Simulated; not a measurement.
# Quasi-harmonic thermodynamics of WC (Qusongite, P-6m2)

How much does WC (Qusongite) expand with temperature?

Method: DFT LDA, scalar-relativistic, plane waves, PAW; PAW set soft_1.

**1. Set-up**

It takes space group P-6m2 (No. 187, hexagonal). The conventional cell has a = 2.907 Å, b = 2.907 Å, c = 2.837 Å, α = 90.00°, β = 90.00°, γ = 120.00°. W has 6 C at 2.20 Å nearest. C has 6 W at 2.20 Å nearest. Farther neighbours are not listed.

**2. Probe on a coarse mesh**

Before spending time, one coarse run tells the gap and the pressure of the starting cell.

The input, input.yaml:

```yaml
crystal:
  lattice:
    - [2.9065, 0.0, 0.0]
    - [-1.45325, 2.5171028361, 0.0]
    - [0.0, 0.0, 2.8366]
  atoms:
    - { symbol: W, position: [0.0, 0.0, 0.0] }
    - { symbol: C, position: [0.6666666667, 0.3333333333, 0.5] }
kpoints:
  mp_grid: { grid: [9, 9, 6] }
hamiltonian:
  xc: lda
  pseudopotentials: { kind: paw, paw: { folder: soft_1 }, xc_functional: pbe }
scf:
  occupations: { method: gaussian, width: 0.1 }
  lower_state_search: "off"
output:
  forces: true
  stress: true
  eigenvalues: true
```

Run with:

```console
$ dft run input.yaml --threads 18 --pin off --max-ram 92160MiB --backend cuda --events-out ev --progress --plain --runs-dir out --max-vram 78GiB
```

Numbers of over 12 decimals in the logs are rounded to 6 here.

Log:

```text
Engine: dft, aarch64-unknown-linux-gnu
Pseudopotentials: kind: paw
Pseudopotential: W, paw, valence charge 14, recommended cutoff 420 eV (normal), soft_1/W.paw
Pseudopotential: C, paw, valence charge 4, recommended cutoff 420 eV (normal), soft_1/C.paw
Functional definition: SPW92
  exchange = slater_x
  correlation = pw_c
device memory: the entry about to start is reckoned to put 1.0 GiB on a device that reports 170.1 GiB free (of which the cap on the GPU budget leaves the run 78.0 GiB)
GPU FFT provider: cuFFT
GPU libraries: cuBLAS 13.8.1, cuFFT 12.4.0, cuSOLVER 12.3.2
GPU matrix products: emulated (plane waves: as basis.precision tells), large ones in fixed point in workspaces of 1.00 GiB
Crystal: 2 atoms, lattice volume = 20.752 Å³
Basis set: ecut = 420 eV, 405 PW (Γ)
Bands: 13, of which v1, the nominal top of the filled ones, is band 9 counted from 1 (8 counted from 0)
Symmetry: 12 space group operations
Space group: P-6m2 (ITA 187), of the structure as read, at distance tolerance 2.7e-5 Å
k-points: 48 of 486 (time reversal used)
Non-local potential: W, projectors of the file, l = 0: 3, l = 1: 2, l = 2: 2, l = 3: 1
Non-local potential: C, projectors of the file, l = 0: 2, l = 1: 2, l = 2: 1
PAW form: soft (Blöchl's): semilocal exchange-correlation on the pseudo side does not see the compensation charge
PAW frozen core: W, regenerated for the run's functional, and the local potential with it (the file was generated under x = pbe(κ = 0.804, μ = 0.219515), c = pbe(β = 0.066725))
PAW frozen core: C, regenerated for the run's functional, and the local potential with it (the file was generated under x = pbe(κ = 0.804, μ = 0.219515), c = pbe(β = 0.066725))
PAW one-centre angular grid: W, 590 points (default); XC on 64 Gauss nodes
PAW one-centre angular grid: C, 110 points (default); XC on 64 Gauss nodes
Initial density: superposition of atomic densities (chi_scale 0.1, normalization cell, long waves kept (reshape's long-wave potential 0.00 eV rms))
Initial wavefunctions: pseudopotential atomic-orbital guess
GPU buffer pool allocated for 8000 grid points (all kernels)
GPU transforms: local potential and band sums: pruned to the plane-wave sphere, on 20×20×20
Functional: x = slater, c = lda
SCF iter   1: F=—  HF=-10375.397927 eV  |F-HF|=—  |Δ(HF+E_count)|=         —  Δρ=1.32e-1  dr2=4.89e0  ethr=3.10e-3  ⟨swp⟩=5.0  Hψ=2973  notcnv=0
preconditioner: auto → none  [metal: Δε(μ)=0.072 eV  Ē_g=10.710 eV  σ=0.100 eV  W_gap=0.35  n_scr=8 (ndim 8)  ℏωp=25.8 eV  f_vac=0.000  D(μ)=0.18/eV (n_scr^D=0)  sad-step TF]
SCF iter   2: F=—  HF=-10374.780249 eV  |F-HF|=—  |Δ(HF+E_count)|=   6.18e-1  Δρ=9.24e-2  dr2=2.46e0  ethr=3.10e-3  ⟨swp⟩=2.0  Hψ=1196  notcnv=0
SCF iter   3: F=—  HF=-10374.157450 eV  |F-HF|=—  |Δ(HF+E_count)|=   6.23e-1  Δρ=6.40e-3  dr2=5.94e-3  ethr=3.10e-3  ⟨swp⟩=2.3  Hψ=1070  notcnv=0
SCF iter   4: F=—  HF=-10374.158099 eV  |F-HF|=—  |Δ(HF+E_count)|=   6.49e-4  Δρ=1.18e-3  dr2=1.25e-4  ethr=3.30e-5  ⟨swp⟩=2.0  Hψ=1379  notcnv=0
SCF iter   5: F=—  HF=-10374.158176 eV  |F-HF|=—  |Δ(HF+E_count)|=   7.70e-5  Δρ=2.33e-4  dr2=1.03e-5  ethr=6.96e-7  ⟨swp⟩=2.1  Hψ=859  notcnv=0
SCF iter   6: F=—  HF=-10374.158129 eV  |F-HF|=—  |Δ(HF+E_count)|=   4.66e-5  Δρ=2.37e-5  dr2=9.75e-8  ethr=5.56e-10  ⟨swp⟩=4.5  Hψ=3355  notcnv=0
SCF iter   7: F=-10374.158129 eV  HF=-10374.158129 eV  |F-HF|=1.37e-9  |Δ(HF+E_count)|=   3.31e-8  Δρ=4.40e-6  dr2=2.47e-9  ethr=5.41e-10  ⟨swp⟩=2.2  Hψ=2219  notcnv=0
SCF 1 converged in 7 iterations: F = -10374.158129 eV  dr2 = 2.47e-9
  greatest PAW one-centre occupation: 0.999 electrons in one spin orbital (limit 2), on the W atom at site 0 (counted from 0), in its partial waves of l = 0
SCF converged after 7 iterations
Free energy (F): -10374.158129 eV
Harris-Foulkes:  -10374.158129 eV  (|F-HF|=1.37e-9)
Internal energy: -10374.154339 eV  (E = F + TS)
E sigma→0 (E₀):  -10374.156234 eV
Entropy (-TS):   -0.003791 eV (-1.895 meV/atom)
Fermi energy:    20.130734 eV
--- Per-component energies (eV) ---
  E_band       = -66.292304
  E_kinetic    = 509.715931
  E_local      = -609.336529  (includes V_loc(G=0)·N_el)
  E_nonlocal   = 3.884977
  E_hartree    = 247.784929
  E_xc         = -313.748539
  E_vxc        = -290.787160  (∫ρ·V_xc dr)
  E_paw        = -8416.541709  (= ΣΔE_a)
  E_vpaw       = -175.339604  (= ΣTr[D̂ρ^β])
  E_aug_tail   = 0.000164  (compensation charges beyond the density's cutoff)
  E_ewald      = -1796.259643
  E_core_change = 0.346082  (= ΣΔE_core)
  E_smearing   = -0.003791  (= −TS)
  E_closure    = 0.000000  (closes the sum)
  Σ components = -10374.158129   (vs F -10374.158129, Δ=0.00e0)
--- Forces (eV/Å), atoms counted from 1 ---
  atom   1  W     -0.00000000     0.00000000     0.00000000
  atom   2  C      0.00000000    -0.00000000     0.00000000
  max |Σ_I F_I| component: 2.17e-16 eV/Å
--- Stress (GPa, compression-positive) ---
       -8.292706       0.000000      -0.000000
        0.000000      -8.292706      -0.000000
       -0.000000      -0.000000     -12.111644
  P = ⅓ Tr σ = -9.5657 GPa (-95.657 kbar)
--- Band table (eV; the first three rows and the last of 48) ---
  k-point 0: bands = [... 5 lower, 15.7903, 16.7675, 16.7675, 20.2067, 23.2879, 23.2879, 25.6920, 25.6920]
  k-point 1: bands = [... 5 lower, 15.3374, 17.0647, 17.0647, 20.3579, 21.6820, 21.6820, 26.2835, 26.2835]
  k-point 2: bands = [... 5 lower, 13.4125, 17.7447, 17.7447, 19.9848, 19.9848, 22.1592, 25.4156, 25.4156]
  k-point 47: bands = [... 5 lower, 12.8921, 14.7435, 18.5377, 19.4726, 24.4840, 26.5245, 27.6694, 29.1704]
```

Elapsed: 0.9 s, on 1 × NVIDIA GB200 with 18 threads of Arm Neoverse V2, shared host; peak memory 1 GiB; 1.6 s of CPU time.

Reading the cycles: dr2 is the Hartree energy of the density residual (eV), the measure of convergence; HF is the Harris–Foulkes estimate of the energy, which meets the free energy F at convergence.

This step gave:

| Item | Value |
| --- | --- |
| pressure | -9.566 GPa |
| volume per atom | 10.38 Å³/atom |
| gap on the k-mesh | 0 eV |

The start is under -9.6 GPa at this level and looks like a metal on this mesh.

**3. A loose first relaxation**

The start is far from rest, so a relaxation with loose thresholds first brings it near the minimum.

Changes to input.yaml since step 2:

```diff
@@ -9,3 +9,3 @@
 kpoints:
-  mp_grid: { grid: [9, 9, 6] }
+  mp_grid: { grid: [9, 9, 8] }
 hamiltonian:
@@ -20 +20,6 @@
   eigenvalues: true
+relax:
+  adjacent_minimum: "off"
+  f_tol: 0.05
+  max_steps: 80
+  cell: { stress_tol: 0.5 }
```

Log:

```text
[...]
Crystal: 2 atoms, lattice volume = 20.752 Å³
Basis set: ecut = 420 eV, 405 PW (Γ)
Bands: 13, of which v1, the nominal top of the filled ones, is band 9 counted from 1 (8 counted from 0)
Symmetry: 12 space group operations
[...]
k-points: 60 of 648 (time reversal used)
[...]
SCF iter   1: F=—  HF=-10375.398686 eV  |F-HF|=—  |Δ(HF+E_count)|=         —  Δρ=1.32e-1  dr2=4.87e0  ethr=3.10e-3  ⟨swp⟩=5.0  Hψ=3756  notcnv=0
[...]
SCF iter   2: F=—  HF=-10374.327595 eV  |F-HF|=—  |Δ(HF+E_count)|=    1.07e0  Δρ=5.01e-2  dr2=6.75e-1  ethr=3.10e-3  ⟨swp⟩=2.6  Hψ=1743  notcnv=0
[...]
SCF iter   7: F=-10374.165773 eV  HF=-10374.165773 eV  |F-HF|=4.39e-9  |Δ(HF+E_count)|=   2.76e-8  Δρ=5.11e-6  dr2=5.66e-9  ethr=5.56e-10  ⟨swp⟩=4.0  Hψ=2885  notcnv=0
SCF 1 converged in 7 iterations: F = -10374.165773 eV  dr2 = 5.66e-9
[...]
relax step   1: F+E_penalty+E_count = -10374.16577312 eV  Δ(F+E_penalty+E_count) = +0.000e0 eV  max|allowed force component| = 7.401e-17 eV/Å  Δτ_max = 0.0000 Å  P = -9.667 GPa  Ω = 20.752 Å³  (7 SCF iters, dr2 threshold 1.00e-7 eV, accepted)
[...]
Crystal: 2 atoms, lattice volume = 19.999 Å³
[...]
iter 1 solved again at ethr=8.88e-5 eV; its pass at ethr=3.10e-3 eV (dr2=1.60e-2 eV) is discarded
[...]
SCF iter   2: F=—  HF=-10374.177762 eV  |F-HF|=—  |Δ(HF+E_count)|=   3.45e-3  Δρ=3.13e-3  dr2=2.42e-3  ethr=8.88e-5  ⟨swp⟩=1.8  Hψ=932  notcnv=0
[...]
SCF iter   6: F=-10374.177153 eV  HF=-10374.177153 eV  |F-HF|=7.28e-12  |Δ(HF+E_count)|=  2.07e-10  Δρ=1.48e-6  dr2=9.25e-11  ethr=1.57e-11  ⟨swp⟩=1.4  Hψ=2188  notcnv=0
SCF 2 converged in 6 iterations: F = -10374.177153 eV  dr2 = 9.25e-11
relax step   2: F+E_penalty+E_count = -10374.17715282 eV  Δ(F+E_penalty+E_count) = -1.138e-2 eV  max|allowed force component| = 7.401e-17 eV/Å  Δτ_max = 0.0000 Å  P = +5.684 GPa  Ω = 19.999 Å³  energy of the carried Pulay correction = +1.167e-3 eV  (6 SCF iters, dr2 threshold 2.00e-7 eV, accepted)
[...]
Crystal: 2 atoms, lattice volume = 20.280 Å³
[...]
SCF iter   6: F=-10374.181165 eV  HF=-10374.181165 eV  |F-HF|=1.09e-11  |Δ(HF+E_count)|=  1.07e-10  Δρ=2.23e-7  dr2=1.01e-11  ethr=1.20e-12  ⟨swp⟩=1.0  Hψ=2135  notcnv=0
SCF 3 converged in 6 iterations: F = -10374.181165 eV  dr2 = 1.01e-11
relax step   3: F+E_penalty+E_count = -10374.18116494 eV  Δ(F+E_penalty+E_count) = -4.012e-3 eV  max|allowed force component| = 3.701e-16 eV/Å  Δτ_max = 0.0000 Å  P = -0.107 GPa  Ω = 20.280 Å³  energy of the carried Pulay correction = +7.321e-4 eV  (6 SCF iters, dr2 threshold 2.00e-7 eV, accepted)
[...]
relax step   4: F+E_penalty+E_count = -10374.18165195 eV  Δ(F+E_penalty+E_count) = -4.870e-4 eV  max|allowed force component| = 1.203e-16 eV/Å  Δτ_max = 0.0000 Å  P = -0.216 GPa  Ω = 20.276 Å³  energy of the carried Pulay correction = +7.349e-4 eV  (6 SCF iters, dr2 threshold 2.00e-7 eV, accepted)
[...]
relax step   5: F+E_penalty+E_count = -10374.18168855 eV  Δ(F+E_penalty+E_count) = -3.660e-5 eV  max|allowed force component| = 3.701e-17 eV/Å  Δτ_max = 0.0000 Å  P = -0.003 GPa  Ω = 20.267 Å³  energy of the carried Pulay correction = +7.491e-4 eV  (6 SCF iters, dr2 threshold 2.00e-7 eV, accepted)
[...]
SCF iter   1: F=—  HF=-10374.180993 eV  |F-HF|=—  |Δ(HF+E_count)|=         —  Δρ=8.04e-5  dr2=1.89e-7  ethr=1.68e-8  ⟨swp⟩=3.6  Hψ=6156  notcnv=0
[...]
SCF iter   2: F=—  HF=-10374.180993 eV  |F-HF|=—  |Δ(HF+E_count)|=   5.85e-8  Δρ=3.92e-5  dr2=3.64e-8  ethr=1.05e-9  ⟨swp⟩=2.0  Hψ=1024  notcnv=0
[...]
SCF iter   3: F=-10374.180993 eV  HF=-10374.180993 eV  |F-HF|=2.16e-10  |Δ(HF+E_count)|=   2.93e-8  Δρ=2.95e-6  dr2=2.29e-10  ethr=2.02e-10  ⟨swp⟩=2.1  Hψ=1284  notcnv=0
[...]
SCF iter   7: F=-10374.180993 eV  HF=-10374.180993 eV  |F-HF|=0.00e0  |Δ(HF+E_count)|=  1.82e-12  Δρ=6.74e-10  dr2=7.06e-17  ethr=1.00e-12  ⟨swp⟩=1.0  Hψ=1800  notcnv=0
SCF 6 converged in 7 iterations: F = -10374.180993 eV  dr2 = 7.06e-17
relax step   6: F+E_penalty+E_count = -10374.18099310 eV  Δ(F+E_penalty+E_count) = +6.954e-4 eV  max|allowed force component| = 3.238e-17 eV/Å  Δτ_max = 0.0000 Å  P = -0.044 GPa  Ω = 20.267 Å³  stress off target by 4.58e-2 GPa  SCF on the basis re-selected at this cell (its energy is not comparable with the rows above)  (7 SCF iters)
basis re-selected at this cell: Δ(F+E_penalty+E_count) = +6.954e-4 eV, ΔP = -0.040 GPa vs the last step (what re-selecting the basis moved, of the pressure what is left beyond the Pulay correction that the steps carried, after the strain that the cell walked since its last selection, with what the two solves' SCF thresholds leave and, on support functions, any second-order correction that the steps lacked; it is no m [...]
SCF converged after 7 iterations
Free energy (F): -10374.180993 eV
[...]
Internal energy: -10374.178960 eV  (E = F + TS)
E sigma→0 (E₀):  -10374.179976 eV
Entropy (-TS):   -0.002033 eV (-1.017 meV/atom)
Fermi energy:    20.667942 eV
[...]
--- Stress (GPa, compression-positive) ---
       -0.042639       0.000000       0.000000
        0.000000      -0.042639       0.000000
        0.000000       0.000000      -0.045801
  P = ⅓ Tr σ = -0.0437 GPa (-0.437 kbar)
--- Band table (eV; the first three rows and the last of 60) ---
  k-point 0: bands = [... 5 lower, 16.2195, 17.2162, 17.2162, 20.7905, 23.9685, 23.9685, 26.3935, 26.3935]
  k-point 1: bands = [... 5 lower, 16.0259, 17.3919, 17.3919, 20.7992, 22.8393, 22.8393, 26.9393, 26.9393]
  k-point 2: bands = [... 5 lower, 15.0093, 17.8580, 17.8580, 21.2759, 21.2759, 21.6393, 26.7190, 26.7190]
  k-point 59: bands = [... 5 lower, 13.2416, 15.2082, 19.1189, 20.0282, 25.1967, 27.3420, 28.4793, 30.0435]
--- Relaxed structure (5 steps of the walk, 5 accepted, 1 SCFs on fresh bases) ---
  F+E_penalty+E_count = -10374.18099310 eV   max|allowed force component| = 3.238e-17 eV/Å   (the final SCF, on the basis selected at the relaxed cell)
  cell:  # Å, volume = 20.2668 Å³
    - [2.885386, -2.344094414571646e-18, 0]
    - [-1.442693, 2.498818, 0]
    - [0, 0, 2.810914]
  atoms:
    - { symbol: W, position: [-3.700743415524895e-17, 0, 0.0] }
    - { symbol: C, position: [0.666667, 0.333333, 0.5] }
```

Elapsed: 3 s, on 1 × NVIDIA GB200 with 18 threads; peak memory 1 GiB.

Step by step:

```tsv
step	energy less that of the first step (eV)	largest force component (eV/Å)	pressure (GPa)	volume (Å³)
1	0.0000	0.0000	-9.67	20.75
2	-0.0114	0.0000	5.68	20.00
3	-0.0154	0.0000	-0.11	20.28
4	-0.0159	0.0000	-0.22	20.28
5	-0.0159	0.0000	0.00	20.27
6*	-0.0152	0.0000	-0.04	20.27
```

Relaxation steps marked * repeat the geometry before them on a plane-wave basis chosen anew for their cell, so energy and pressure can jump there.

Forces are held to the 12 operations that the run works with; a distortion that breaks them can't arise in this run.

```tsv
conventional cell, symmetrised	before	after	change
a (Å)	2.907	2.885	-0.7 %
b (Å)	2.907	2.885	-0.7 %
c (Å)	2.837	2.811	-0.9 %
volume (Å³/atom)	10.38	10.13	-2.3 %
```

Final coordinates:

```xyz
2
Lattice="2.8854 0.0000 0.0000 -1.4427 2.4988 0.0000 0.0000 0.0000 2.8109" Properties=species:S:1:pos:R:3 pbc="T T T"
W     0.0000    0.0000    0.0000
C     1.4427    0.8329    1.4055
```

This step gave:

```yaml
pressure: -0.04369 GPa
volume_per_atom: 10.13 Å³/atom
```

The relaxation ends with a pressure of -0.04 GPa.

**4. Relaxation**

The vibrations must be taken about the equilibrium of this functional, not about the starting cell, so the structure is relaxed.

input.yaml, the sections that differ from step 3:

```yaml
crystal:
  lattice:
    - [2.8853862745, 0.0, 0.0]
    - [-1.4426931373, 2.4988178135, 0.0]
    - [0.0, 0.0, 2.8109142861]
  atoms:
    - { symbol: W, position: [0.0, 0.0, 0.0] }
    - { symbol: C, position: [0.6666666667, 0.3333333333, 0.5] }
kpoints:
  mp_grid: { grid: [18, 18, 14] }
relax:
  adjacent_minimum: "off"
  f_tol: 0.005
  max_steps: 80
  cell: { stress_tol: 0.05 }
# hamiltonian, scf, output: as in step 3
```

Log:

```text
[...]
Crystal: 2 atoms, lattice volume = 20.267 Å³
Basis set: ecut = 420 eV, 405 PW (Γ)
Bands: 13, of which v1, the nominal top of the filled ones, is band 9 counted from 1 (8 counted from 0)
Symmetry: 12 space group operations
[...]
k-points: 296 of 4536 (time reversal used)
[...]
k-point 295: bands = [... 5 lower, 13.2548, 15.2170, 19.1342, 20.0204, 25.2016, 27.3605, 28.4842, 30.0390]
--- Relaxed structure (3 steps of the walk, 2 accepted, 1 SCFs on fresh bases) ---
[...]
cell:  # Å, volume = 20.2602 Å³
    - [2.883910, 2.8852773806492642e-11, 0.0]
    - [-1.441955, 2.497539, 0.0]
    - [0.0, 0.0, 2.812873]
  atoms:
    - { symbol: W, position: [-3.700743415524894e-17, 0, 0.0] }
    - { symbol: C, position: [0.666667, 0.333333, 0.500000] }
[key lines of the parts left out:]
SCF converged after 7 iterations
Free energy (F): -10374.181275 eV
Fermi energy:    20.689372 eV
P = ⅓ Tr σ = -0.0013 GPa (-0.013 kbar)
```

It took 3.7 s on 1 × NVIDIA GB200 with 18 threads; peak memory 1.1 GiB.

Little changed from the start: no atom moved by 0.005 Å and no cell edge by 0.1 %.

Numbers from this step:

* pressure: -0.001267 GPa

**5. Relaxing to small residual forces and stress**

The relaxation is repeated with tighter thresholds on force and stress, since phonons are sensitive to what is left; a change of mesh or smearing in the input moves the cell too.

input.yaml, the sections that differ from step 4:

```yaml
crystal:
  lattice:
    - [2.8839095833, 0.0, 0.0]
    - [-1.4419547917, 2.4975389613, 0.0]
    - [0.0, 0.0, 2.8128730691]
  atoms:
    - { symbol: W, position: [0.0, 0.0, 0.0] }
    - { symbol: C, position: [0.6666666667, 0.3333333333, 0.5] }
kpoints:
  mp_grid: { grid: [18, 18, 16] }
scf:
  occupations: { method: methfessel_paxton, width: 0.2 }
  lower_state_search: "off"
relax:
  adjacent_minimum: "off"
  f_tol: 0.001
  max_steps: 60
  cell: { stress_tol: 0.01 }
# hamiltonian, output: as in step 4
```

Log:

```text
[...]
Crystal: 2 atoms, lattice volume = 20.260 Å³
Basis set: ecut = 420 eV, 405 PW (Γ)
Bands: 13, of which v1, the nominal top of the filled ones, is band 9 counted from 1 (8 counted from 0)
Symmetry: 12 space group operations
[...]
k-points: 333 of 5184 (time reversal used)
[...]
k-point 332: bands = [... 5 lower, 13.2549, 15.2171, 19.1347, 20.0201, 25.2015, 27.3605, 28.4841, 30.0393]
--- Relaxed structure (3 steps of the walk, 2 accepted, 1 SCFs on fresh bases) ---
[...]
cell:  # Å, volume = 20.2602 Å³
    - [2.883931, 2.8867789045622012e-11, 0.0]
    - [-1.441966, 2.497558, 0.0]
    - [0.0, 0.0, 2.812825]
  atoms:
    - { symbol: W, position: [-3.700743415524895e-17, 0, 0.0] }
    - { symbol: C, position: [0.666667, 0.333333, 0.5] }
[key lines of the parts left out:]
SCF converged after 3 iterations
Free energy (F): -10374.179924 eV
Fermi energy:    20.680733 eV
P = ⅓ Tr σ = 0.0008 GPa (0.008 kbar)
```

Elapsed: 3.9 s, on 1 × NVIDIA GB200 with 18 threads; peak memory 1 GiB; 22 s of CPU time.

Little changed from the start: no atom moved by 0.005 Å and no cell edge by 0.1 %.

Numbers from this step:

```yaml
pressure: 7.91e-4 GPa
```

The residual pressure is 7.9e-4 GPa, small enough for phonons.

(Continued in part 2 of 2.)

[Logs are printed without paths, hosts, clocks, repeated set-up lines and the standing remarks that a program may print on its own settings, such as how far it seeks lower states.]

[Hosts, paths, dates, database ids (printed as entryN), source tags and the programs' standing remarks are cut or masked in the printed files.]

[A step with changed settings may run another functional than the one named; its input shows which.]
